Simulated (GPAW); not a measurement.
## Y2CS2 MXene monolayer: simulated STM images

Wanted: filled- and empty-state images of Y2CS2 MXene monolayer, with its work function.

Main program and level: GPAW 26.7.0; GPAW, PAW setups; layer in a repeated cell with vacuum, relaxation of atoms and in-plane cell, in the first sound run; inputs show where later runs differ.

### Step 1. Starting point

The cell holds 5 atoms: 2 S, 2 Y and 1 C. Cell: a = 3.478 Å, b = 3.478 Å, c = 24.532 Å, α = 90.0°, β = 90.0°, γ = 120.0°. Vacuum lies along c.

### Step 2. Relaxing the atoms

The atoms are relaxed first, since the surface dipole, and with it the work function, follows the positions of the outer layers.

Input file run.py:

```python
import json
import numpy as np
from ase import Atoms
from ase.filters import FrechetCellFilter
from ase.optimize import BFGS
from gpaw import GPAW, PW

slab = Atoms(
    ['S', 'Y', 'C', 'Y', 'S'],
    positions=[
        [-0.00000, 2.00789, 9.00000],
        [1.73888, 1.00394, 10.89367],
        [0.00000, 0.00000, 12.26590],
        [-0.00000, 2.00789, 13.63814],
        [1.73888, 1.00394, 15.53181]],
    cell=[[3.47776, 0.0, 0.0], [-1.73888, 3.01183, 0.0], [0.0, 0.0, 24.5318]],
    pbc=[True, True, True])

slab.calc = GPAW(mode=PW(600), xc='PBE', kpts={'size': (9, 9, 1), 'gamma': True},
                 occupations={'name': 'fermi-dirac', 'width': 0.05}, nbands='160%',
                 convergence={'density': 1e-05}, maxiter=200,
                 symmetry={'tolerance': 1e-3}, txt='slab.txt')
result = {}
# The in-plane cell is free; stress needs a cell that repeats along all three vectors
path = []
opt = BFGS(FrechetCellFilter(slab, mask=[1, 1, 0, 0, 0, 1]), maxstep=0.2)
opt.attach(lambda: path.append((slab.get_potential_energy(), slab.positions.tolist(), slab.get_forces().tolist())))
result['relaxed'] = bool(opt.run(fmax=0.02, steps=45))
result['path'] = path
result['cell'] = slab.cell.tolist()
print('in-plane lattice', slab.cell.cellpar().round(4)[[0, 1, 5]])
energy = slab.get_potential_energy()
fermi = slab.calc.get_fermi_level()
v = slab.calc.get_electrostatic_potential().mean((0, 1)) - fermi
n = slab.calc.get_pseudo_density().mean((0, 1))
L = slab.cell[2, 2]
z = np.arange(len(v)) * L / len(v)
low, high = slab.positions[:, 2].min(), slab.positions[:, 2].max()
below, above = np.interp([low - 6.8, high + 6.8], z, v)
slopes = [np.interp(x, z, np.gradient(v, z)) for x in (low - 6.8, high + 6.8)]
eps = np.array([[slab.calc.get_eigenvalues(k, s) for k in range(len(slab.calc.get_ibz_k_points()))]
                for s in range(slab.calc.get_number_of_spins())]) - fermi
top, bottom = eps[eps < 0].max(), eps[eps > 0].min()
dipole = slab.get_dipole_moment()[2]
print(f'energy {energy:.4f} eV, Fermi level {fermi:.4f} eV, dipole {dipole:.5f} e A')
print(f'potential 6.8 A off the faces, from the Fermi level: lower {below:.4f} eV, upper {above:.4f} eV')
print(f'slope of the potential there: lower {slopes[0]:.5f}, upper {slopes[1]:.5f} eV/A')
print(f'nearest levels on the mesh: {top:.4f} and {bottom:.4f} eV')
print('magnetic moment', round(slab.get_magnetic_moment(), 3))
result.update(energy=energy, fermi=fermi, dipole=dipole, below=below, above=above, slopes=slopes, edges=[top, bottom],
              z=z.tolist(), v=v.tolist(), n=n.tolist(), positions=slab.positions.tolist(),
              forces=slab.get_forces(apply_constraint=False).tolist(), moments=slab.get_magnetic_moments().tolist())
json.dump(result, open('result.json', 'w'))
```

The run is started by

```sh
> OMP_NUM_THREADS=1 OPENBLAS_NUM_THREADS=1 python run.py
```

Output:

```text
Step          Energy          fmax
BFGS:    0      -29.697336        1.696446
BFGS:    1      -29.804761        1.392497
BFGS:    2      -30.227987        0.862269
BFGS:    3      -30.338189        0.747609
BFGS:    4      -30.367579        0.651365
BFGS:    5      -30.490177        0.433176
BFGS:    6      -30.519720        0.590764
BFGS:    7      -30.550881        0.713480
BFGS:    8      -30.587004        0.724473
BFGS:    9      -30.639154        0.558755
BFGS:   10      -30.685617        0.249002
BFGS:   11      -30.693358        0.008663
in-plane lattice [  3.8483   3.8483 120.    ]
energy -30.6732 eV, Fermi level -2.7264 eV, dipole 0.00015 e A
potential 6.8 A off the faces, from the Fermi level: lower 6.6972 eV, upper 6.6967 eV
slope of the potential there: lower 0.00009, upper 0.00007 eV/A
nearest levels on the mesh: -0.0312 and 0.0010 eV
magnetic moment 0.0
```

Elapsed: 13 min, on 1 thread of Intel Xeon Platinum 8488C (Sapphire Rapids), shared host; peak memory 0.59 GiB.

Numbers from this step:

| Quantity | Value |
| --- | --- |
| dipole along the normal | 1.54e-4 e·Å |
| levels nearest the Fermi level on the mesh | -0.03119, 0.001031 eV from the Fermi level |

Table of electrostatic potential energy of an electron (without an applied field's), less the Fermi level, planar mean by z:

z (Å), electrostatic potential energy of an electron (without an applied field's), less the Fermi level, planar mean (eV) and a bar from the least value:
```
      0.0        6.7 ##############################
      0.5        6.7 ##############################
      1.0        6.7 ##############################
      1.5        6.7 ##############################
      2.0        6.7 ##############################
      2.5        6.7 ##############################
      3.0        6.7 ##############################
      3.5        6.7 ##############################
      4.0        6.7 ##############################
      4.5        6.7 ##############################
      5.0        6.7 ##############################
      5.5        6.7 ##############################
      6.0        6.7 ##############################
      6.5        6.7 ##############################
      7.0        6.7 ##############################
      7.5        6.6 ##############################
      8.0        6.2 #############################
      8.5        4.5 ##########################
      9.0       -2.8 ###############
      9.5      -10.6 ##
     10.0       -4.6 ############
     10.5      -10.6 ##
     11.0      -12.1 
     11.5       -3.3 ##############
     12.0       -3.1 ##############
     12.5       -3.5 ##############
     13.0       -3.0 ###############
     13.5      -11.7 #
     14.0      -11.1 ##
     14.5       -4.7 ############
     15.0      -10.3 ###
     15.5       -3.6 ##############
     16.0        4.2 ##########################
     16.5        6.2 #############################
     17.0        6.6 ##############################
     17.5        6.7 ##############################
     18.0        6.7 ##############################
     18.5        6.7 ##############################
     19.0        6.7 ##############################
     19.5        6.7 ##############################
     20.0        6.7 ##############################
     20.5        6.7 ##############################
     21.0        6.7 ##############################
     21.5        6.7 ##############################
     22.0        6.7 ##############################
     22.5        6.7 ##############################
     23.0        6.7 ##############################
     23.5        6.7 ##############################
     24.0        6.7 ##############################
```

The pseudo valence density, planar mean oscillates, so the rows of the table below give means over windows of 1 Å about each position, cut where the curve ends. Its maxima inside the range that stand out by 2 % of the span (Å: e/Å³): 10.9: 0.722, 12.3: 0.330, 13.7: 0.722. Its minima: 11.7: 0.276, 12.8: 0.276.

Table of pseudo valence density, planar mean by z; means over each step:

z (Å), pseudo valence density, planar mean (e/Å³) and a bar:
```
        6      0.000 
        7      0.002 
        8      0.038 ##
        9      0.249 #############
       10      0.402 #####################
       11      0.559 #############################
       12      0.306 ################
       13      0.357 ###################
       14      0.569 ##############################
       15      0.330 #################
       16      0.140 #######
       17      0.009 
       18      0.000 
       19      0.000
```

The relaxation lowered the energy of the cell by 0.993 eV (energies extrapolated to zero smearing; the optimiser's log prints free energies). The largest force left on a free atom is 0.0087 eV/Å.

### Step 3. Plane waves, PBE

The work function is the vacuum plateau of the electrostatic potential less the Fermi level; a dipole layer lets the two faces have plateaus of their own.

This step: GPAW, PAW setups; slab in vacuum (GPAW 26.7.0).

The cell differs from the one that the last finished run ended in (c 24.532 → 23.749 Å).

Input file run.py:

```python
import json
import numpy as np
from ase import Atoms
from ase.dft.stm import STM
from gpaw import GPAW, PW

slab = Atoms(
    ['S', 'Y', 'C', 'Y', 'S'],
    positions=[
        [0.00000, 2.22182, 9.00000],
        [1.92414, 1.11090, 10.41235],
        [-0.00000, 0.00000, 11.87437],
        [-0.00000, 2.22182, 13.33639],
        [1.92414, 1.11090, 14.74874]],
    cell=[[3.84829, -0.0, 0.0], [-1.92414, 3.33272, 0.0], [0.0, 0.0, 23.7487]],
    pbc=[True, True, False])

slab.calc = GPAW(mode=PW(500), xc='PBE', kpts={'size': (9, 9, 1), 'gamma': True},
                 occupations={'name': 'fermi-dirac', 'width': 0.05}, nbands='160%',
                 convergence={'density': 1e-05}, maxiter=200,
                 poissonsolver={'dipolelayer': 'xy'},
                 symmetry={'tolerance': 1e-3}, txt='slab.txt')
result = {}
energy = slab.get_potential_energy()
fermi = slab.calc.get_fermi_level()
v = slab.calc.get_electrostatic_potential().mean((0, 1)) - fermi
n = slab.calc.get_pseudo_density().mean((0, 1))
L = slab.cell[2, 2]
z = np.arange(len(v)) * L / len(v)
low, high = slab.positions[:, 2].min(), slab.positions[:, 2].max()
below, above = np.interp([low - 6.8, high + 6.8], z, v)
slopes = [np.interp(x, z, np.gradient(v, z)) for x in (low - 6.8, high + 6.8)]
eps = np.array([[slab.calc.get_eigenvalues(k, s) for k in range(len(slab.calc.get_ibz_k_points()))]
                for s in range(slab.calc.get_number_of_spins())]) - fermi
top, bottom = eps[eps < 0].max(), eps[eps > 0].min()
dipole = slab.get_dipole_moment()[2]
print(f'energy {energy:.4f} eV, Fermi level {fermi:.4f} eV, dipole {dipole:.5f} e A')
print(f'potential 6.8 A off the faces, from the Fermi level: lower {below:.4f} eV, upper {above:.4f} eV')
print(f'slope of the potential there: lower {slopes[0]:.5f}, upper {slopes[1]:.5f} eV/A')
print(f'nearest levels on the mesh: {top:.4f} and {bottom:.4f} eV')
print('magnetic moment', round(slab.get_magnetic_moment(), 3))
result.update(energy=energy, fermi=fermi, dipole=dipole, below=below, above=above, slopes=slopes, edges=[top, bottom],
              z=z.tolist(), v=v.tolist(), n=n.tolist(), positions=slab.positions.tolist(),
              forces=slab.get_forces(apply_constraint=False).tolist(), moments=slab.get_magnetic_moments().tolist())

# Images need the states of the whole zone, up to time reversal
slab.calc = slab.calc.fixed_density(symmetry={'point_group': False}, txt='states.txt', nbands='280%',
                                    convergence={'bands': 'CBM+2.3'})
stm = STM(slab)
result['stm'] = []
for bias in [-1.5, 2.0]:
    height = high + 3.5
    current = stm.get_averaged_current(bias, height)
    x, y, h = stm.scan(bias, current)
    i, f = divmod(height / L * stm.ldos.shape[2], 1)
    I = abs((1 - f) * stm.ldos[:, :, int(i)] + f * stm.ldos[:, :, int(i) + 1])
    print(f'bias {bias} V: mean current at 3.5 A {current:.4e}, corrugation {np.ptp(h):.4f} A')
    result['stm'].append(dict(bias=bias, current=current, h=(h - high).tolist(), I=I.tolist()))
json.dump(result, open('result.json', 'w'))
```

Output:

```text
energy -30.6525 eV, Fermi level -2.5958 eV, dipole 0.00065 e A
potential 6.8 A off the faces, from the Fermi level: lower 6.7020 eV, upper 6.6930 eV
slope of the potential there: lower 0.00002, upper -0.00002 eV/A
nearest levels on the mesh: -0.0312 and 0.0011 eV
magnetic moment 0.0
bias -1.5 V: mean current at 3.5 A 8.0162e-06, corrugation 0.6537 A
bias 2.0 V: mean current at 3.5 A 3.9176e-06, corrugation 0.4272 A
```

The job ended after 2.6 min (1 thread; peak memory 0.7 GiB).

Numbers from this step:

```
dipole along the normal                    : 6.52e-4 e·Å
levels nearest the Fermi level on the mesh : -0.03122, 0.001102 eV from the Fermi level
upper work function                        : 6.693 eV
lower work function                        : 6.702 eV
corrugation -1.5                           : 0.6537 Å
corrugation 2                              : 0.4272 Å
```

The electrostatic potential energy of an electron (without an applied field's), less the Fermi level, planar mean by z:

| z (Å) | electrostatic potential energy of an electron (without an applied field's), less the Fermi level, planar mean (eV) |
| --- | --- |
| 0.0 | 6.70 |
| 0.5 | 6.70 |
| 1.0 | 6.70 |
| 1.5 | 6.70 |
| 2.0 | 6.70 |
| 2.5 | 6.70 |
| 3.0 | 6.70 |
| 3.5 | 6.70 |
| 4.0 | 6.70 |
| 4.5 | 6.70 |
| 5.0 | 6.70 |
| 5.5 | 6.70 |
| 6.0 | 6.70 |
| 6.5 | 6.69 |
| 7.0 | 6.64 |
| 7.5 | 6.38 |
| 8.0 | 5.12 |
| 8.5 | -0.425 |
| 9.0 | -11.0 |
| 9.5 | -5.00 |
| 10.0 | -8.62 |
| 10.5 | -13.3 |
| 11.0 | -4.88 |
| 11.5 | -2.15 |
| 12.0 | -4.68 |
| 12.5 | -2.11 |
| 13.0 | -9.66 |
| 13.5 | -12.7 |
| 14.0 | -5.19 |
| 14.5 | -8.53 |
| 15.0 | -6.44 |
| 15.5 | 3.28 |
| 16.0 | 5.97 |
| 16.5 | 6.55 |
| 17.0 | 6.66 |
| 17.5 | 6.69 |
| 18.0 | 6.69 |
| 18.5 | 6.69 |
| 19.0 | 6.69 |
| 19.5 | 6.69 |
| 20.0 | 6.69 |
| 20.5 | 6.69 |
| 21.0 | 6.69 |
| 21.5 | 6.69 |
| 22.0 | 6.69 |
| 22.5 | 6.69 |
| 23.0 | 6.69 |
| 23.5 | 6.69 |

The pseudo valence density, planar mean oscillates, so the rows of the table below give means over windows of 0.5 Å about each position, cut where the curve ends. Its maxima inside the range that stand out by 2 % of the span (Å: e/Å³): 8.74: 0.304, 10.45: 0.728, 11.97: 0.327, 13.30: 0.728, 15.01: 0.304. Its minima: 8.93: 0.289, 11.21: 0.278, 12.54: 0.278, 14.82: 0.289.

Table of pseudo valence density, planar mean by z; means over each step:

z (Å), pseudo valence density, planar mean (e/Å³) and a bar:
```
      5.5      0.000 
      6.0      0.000 
      6.5      0.001 
      7.0      0.004 
      7.5      0.021 #
      8.0      0.093 ####
      8.5      0.243 ###########
      9.0      0.311 ##############
      9.5      0.373 #################
     10.0      0.516 ########################
     10.5      0.653 ##############################
     11.0      0.370 #################
     11.5      0.297 ##############
     12.0      0.317 ###############
     12.5      0.296 ##############
     13.0      0.522 ########################
     13.5      0.640 #############################
     14.0      0.416 ###################
     14.5      0.342 ################
     15.0      0.289 #############
     15.5      0.166 ########
     16.0      0.045 ##
     16.5      0.010 
     17.0      0.002 
     17.5      0.000 
     18.0      0.000 
     18.5      0.000
```

Tip height over the top atom over a1 and a2. Sample bias -1.5 V, constant current at the mean current 3.5 Å over the top atom.

Ten even steps from '0' (3.09 Å) to '9' (3.74 Å):
```
01123455666655432110
11233455555554332111
22333444444443332222
33333444444433333333
54444333333444455555
55544333334455566666
65544333344556677776
66544333445667788877
76544334456778888887
76544344567888999888
76544445678899999988
65543455678999999987
65433456788999999887
54333456789999999876
53333567889999998876
32223567889999988765
21123567888998887653
11123567788888776532
00123566778877665321
00123556677766553210
```
Columns: a1 from 0 to 0.95; rows upwards: a2 from 0 to 0.95.

Local density of states summed over the bias window over a1 and a2. Sample bias -1.5 V, constant height 3.5 Å over the top atom.

Ten even steps from '_' (0.28 × 1e-5 arbitrary) to '@' (1.77 × 1e-5 arbitrary):
```
________....::::--------::::....________
______......::::::::::::::......________
____..........::::::::..........________
........................................
::............................::::::::::
::::::..................::::::----------
--::::::............::::::--============
==--::::..........::::--====++++++++++==
==--::::........::::--==++****####****++
==--::::......::::--==++**##%%%%%%##**++
==--::........::--==++**##%%@@@@%%##**++
==::::......::::==++**##%%@@@@@@%%##**++
--::........::--==**##%%@@@@@@@@%%##**==
::..........::==++**%%@@@@@@@@@@%%**++==
::........::--==++##%%@@@@@@@@%%##++==--
..______..::--==++##%%%%%%%%%%##++==--::
________..::--==++**########**++==--::..
________..::--==++**********++==--::..__
________..::--====++++++++====--::..____
________..::::--==========--::::..______
```
Columns: a1 from 0 to 0.95; rows upwards: a2 from 0 to 0.95.

(Part 1 of 2 ends here.)

[Logs are printed without paths, hosts, clocks, repeated set-up lines and the standing remarks that a program may print on its own settings, such as how far it seeks lower states.]

[Hosts, paths, dates, database ids (printed as entryN), source tags and the programs' standing remarks are cut or masked in the printed files.]
